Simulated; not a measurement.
# Simulated STM of Ir(110)-(2x1)-O added row, part 2 of 2

Aim: Tersoff-Hamann images and vacuum spectra of Ir(110)-(2x1)-O added row.

Plane-wave DFT, r2SCAN, built-in PAW (the session's first sound run).

So far. Step 2 (Relaxation): The work function of the upper face is 5.43 eV.

### Step 3. Band densities for the images (continued)

Band density in the cb plane at fractional x = 0.500, with atoms of Ir and O within 0.2 Å of it.

Values in Å⁻³, 8 rows by 16 columns, each cell a mean:
```
0.00 0.01 0.01 0.05 0.06 0.02 0.09 0.04 0.15 0.02 0.00 0.00 0.00 0.00 0.00 0.00
0.00 0.00 0.02 0.14 0.20 0.06 0.26 0.11 0.01 0.00 0.00 0.00 0.00 0.00 0.00 0.00
0.00 0.00 0.02 0.19 0.12 0.05 0.24 0.11 0.00 0.00 0.00 0.00 0.00 0.00 0.00 0.00
0.00 0.00 0.01 0.03 0.02 0.01 0.05 0.02 0.00 0.00 0.00 0.00 0.00 0.00 0.00 0.00
0.00 0.00 0.01 0.07 0.05 0.02 0.10 0.04 0.00 0.00 0.00 0.00 0.00 0.00 0.00 0.00
0.00 0.00 0.02 0.19 0.14 0.06 0.26 0.12 0.00 0.00 0.00 0.00 0.00 0.00 0.00 0.00
0.00 0.01 0.02 0.12 0.19 0.05 0.24 0.10 0.03 0.01 0.00 0.00 0.00 0.00 0.00 0.00
0.00 0.01 0.01 0.03 0.03 0.01 0.05 0.02 0.18 0.02 0.00 0.00 0.00 0.00 0.00 0.00
```
Columns run along c (16.0 Å, from fractional 0.27 to 0.98 of the cell), rows up along b (5.4 Å). Atoms in or near the plane, at fractional coordinates: Ir at (0.44, 0.25), Ir at (0.44, 0.75), Ir at (0.55, 0.25), Ir at (0.55, 0.75), O at (0.64, 0.00).

Band density in the cb plane at fractional x = 0.500, with atoms of Ir and O within 0.2 Å of it.

Ten steps, logarithmic in the rise over the least value, from '0' (0.00 Å⁻³) to '9' (0.76 Å⁻³), each cell a mean:
```
00112222345543124565337986310000000000000000
00112223577875247788634653100000000000000000
00011234688886359999742221000000000000000000
00011224688885368998742100000000000000000000
00011224688875369988742100000000000000000000
00011222466653246766542100000000000000000000
00112221233332123444431000000000000000000000
00011222345542135555432100000000000000000000
00011223578774358977642100000000000000000000
00011224688885369998752100000000000000000000
00011234678886368998742111000000000000000000
00011224688885258899733432100000000000000000
00112223456664235677536775200000000000000000
00112222234432123454238996310000000000000000
```
Columns run along c (16.0 Å, from fractional 0.27 to 0.98 of the cell), rows up along b (5.4 Å). Atoms in or near the plane, at fractional coordinates: Ir at (0.44, 0.25), Ir at (0.44, 0.75), Ir at (0.55, 0.25), Ir at (0.55, 0.75), O at (0.64, 0.00).

By hand: a state at energy E under a flat barrier decays with κ = 0.512 √(barrier in eV) Å⁻¹. For the window at +0.2 V the mean barrier is 5.43 − (+0.10) = 5.33 eV, so κ = 1.18 Å⁻¹ for states at the zone centre; the fit gives 1.39 Å⁻¹. It is larger, as for states with momentum along the surface, which decay faster.

Over the biases and setpoints the corrugation runs from 0.42 to 1.3 Å.

### Step 4. Varying the input

A run with a changed input: it repeats the earlier run that gave the images with kpoints.mp_grid.grid from [16, 12, 1] to [4, 3, 1]; its output block differs too.

input.yaml

```yaml
crystal:
  lattice:
    - [3.84, 0.0, 0.0]
    - [0.0, 5.4305800795, 0.0]
    - [0.0, 0.0, 22.5305800795]
  atoms:
    - { symbol: Ir, position: [0.0, 0.0, 0.3772650313] }
    - { symbol: Ir, position: [0.0, 0.5, 0.3772650313] }
    - { symbol: Ir, position: [0.5, 0.25, 0.4375229126] }
    - { symbol: Ir, position: [0.5, 0.75, 0.4375229126] }
    - { symbol: Ir, position: [0.0, 0.0, 0.4935270961] }
    - { symbol: Ir, position: [0.0, 0.5, 0.4957169959] }
    - { symbol: Ir, position: [0.5, 0.2512406412, 0.5534298691] }
    - { symbol: Ir, position: [0.5, 0.7487593588, 0.5534298691] }
    - { symbol: Ir, position: [0.0, 0.0, 0.6120842363] }
    - { symbol: O, position: [0.5, 0.0, 0.6419395113] }
kpoints:
  mp_grid: { grid: [4, 3, 1] }
hamiltonian:
  xc: r2scan
scf:
  occupations: { method: fermi_dirac, width: 0.05 }
  convergence: { dr2_threshold: 1.0e-09 }
  n_extra_bands: 22
efield:
  axis: 3
  dipole_correction: true
  ramp_position: 0.97
  ramp_width: 0.06
output:
  band_densities: [{ e_range: [-0.7, 0] }, { e_range: [0, 0.7] }]
  write_potential: true
  write_density: true
  volumetric_format: npy
```

Started as:

```sh
$ dft run input.yaml --threads 4 --pin off --max-ram 6144MiB --backend cpu --events-out ev --progress --plain --runs-dir out
```

Elapsed: 18 s, on 4 threads of AMD EPYC 9R14 (Zen 4), shared host; peak memory 2.1 GiB.

| quantity | this run | earlier run | difference |
| --- | --- | --- | --- |
| work function, upper face (eV) | 5.493 | 5.427 | 0.066 |
| work function, lower face (eV) | 4.968 | 4.967 | 4.1e-4 |
| dipole along the normal (e·Å) | -0.06051 | -0.05300 | -0.0075 |
| decay constant at -0.7 V (Å⁻¹) | 1.405 | 1.417 | -0.012 |
| corrugation at -0.7 V, setpoint from 3 Å (Å) | 1.022 | 0.9481 | 0.074 |
| decay constant at +0.7 V (Å⁻¹) | 1.343 | 1.351 | -0.0083 |
| corrugation at +0.7 V, setpoint from 3 Å (Å) | 1.613 | 1.216 | 0.40 |

What moves beyond 0.01 in its unit (for the dipole 0.5 % and 5e-5 e·Å, for corrugations under 0.1 Å a tenth of their size): corrugation at +0.7 V, setpoint from 3 Å (+0.397 Å), dipole along the normal (-0.00751 e·Å), corrugation at -0.7 V, setpoint from 3 Å (+0.0742 Å), work function, upper face (+0.0656 eV) and decay constant at -0.7 V (-0.012 Å⁻¹).

The change shows in the results, which are not taken further.

### Step 5. A changed input

An input spoilt on purpose, to show how the run answers: it repeats the earlier run that gave the images with efield.amplitude to 0 and efield.dipole_correction from true to false, and scf.max_iter set to 100; its output block differs too.

input.yaml: that of step 4 with these lines changed.

```diff
@@ -17,3 +17,3 @@
 kpoints:
-  mp_grid: { grid: [4, 3, 1] }
+  mp_grid: { grid: [16, 12, 1] }
 hamiltonian:
@@ -24,7 +24,9 @@
   n_extra_bands: 22
+  max_iter: 100
 efield:
   axis: 3
-  dipole_correction: true
+  dipole_correction: false
   ramp_position: 0.97
   ramp_width: 0.06
+  amplitude: 0
 output:
```

Run time: 0.03 s. Hardware: 4 threads; peak memory 0.037 GiB.

The input was rejected at the start.

The program's message: “Error: invalid value for `efield.amplitude`: is zero with dipole_correction: false — the section would apply nothing; set a non-zero amplitude, enable dipole_correction, or remove the block”

The fault put into the input: a field block that applies nothing.

### Step 6. Summary of results

```
work function                                                       : 5.43 eV
filled states, sample bias -0.2 V, setpoint the mean density at 3 Å : corrugation 1.3 Å, highest over Ir
filled states, sample bias -0.2 V, setpoint the mean density at 5 Å : corrugation 0.78 Å, highest over Ir
filled states, sample bias -0.7 V, setpoint the mean density at 3 Å : corrugation 0.95 Å, highest over Ir
filled states, sample bias -0.7 V, setpoint the mean density at 5 Å : corrugation 0.51 Å, highest over Ir
filled states, sample bias -1.5 V, setpoint the mean density at 3 Å : corrugation 0.97 Å, highest over Ir
filled states, sample bias -1.5 V, setpoint the mean density at 5 Å : corrugation 0.49 Å, highest over Ir
empty states, sample bias +0.2 V, setpoint the mean density at 3 Å  : corrugation 1.1 Å, highest over Ir
empty states, sample bias +0.2 V, setpoint the mean density at 5 Å  : corrugation 0.62 Å, highest over Ir
empty states, sample bias +0.7 V, setpoint the mean density at 3 Å  : corrugation 1.2 Å, highest over Ir
empty states, sample bias +0.7 V, setpoint the mean density at 5 Å  : corrugation 0.58 Å, highest over Ir
empty states, sample bias +1.5 V, setpoint the mean density at 3 Å  : corrugation 1.0 Å, highest over Ir
empty states, sample bias +1.5 V, setpoint the mean density at 5 Å  : corrugation 0.42 Å, highest over Ir
```

What this shows: The bright spots lie over Ir in the filled states and over Ir in the empty states, with corrugations from 0.42 to 1.3 Å. Between 3 and 5 Å the density falls as exp(−2κz) with κ from 1.24 to 1.43 Å⁻¹, so the current drops by a factor of 12 to 17 per ångström. The Tersoff-Hamann model takes an s-wave tip and leaves out forces between tip and sample. The in-plane cell was held at the value typed in, not relaxed. Spin-orbit coupling is left out, which matters for the bands of elements this heavy.

[Logs are printed without paths, hosts, clocks, repeated set-up lines and the standing remarks that a program may print on its own settings, such as how far it seeks lower states.]

[Hosts, paths, dates, database ids (printed as entryN), source tags and the programs' standing remarks are cut or masked in the printed files.]
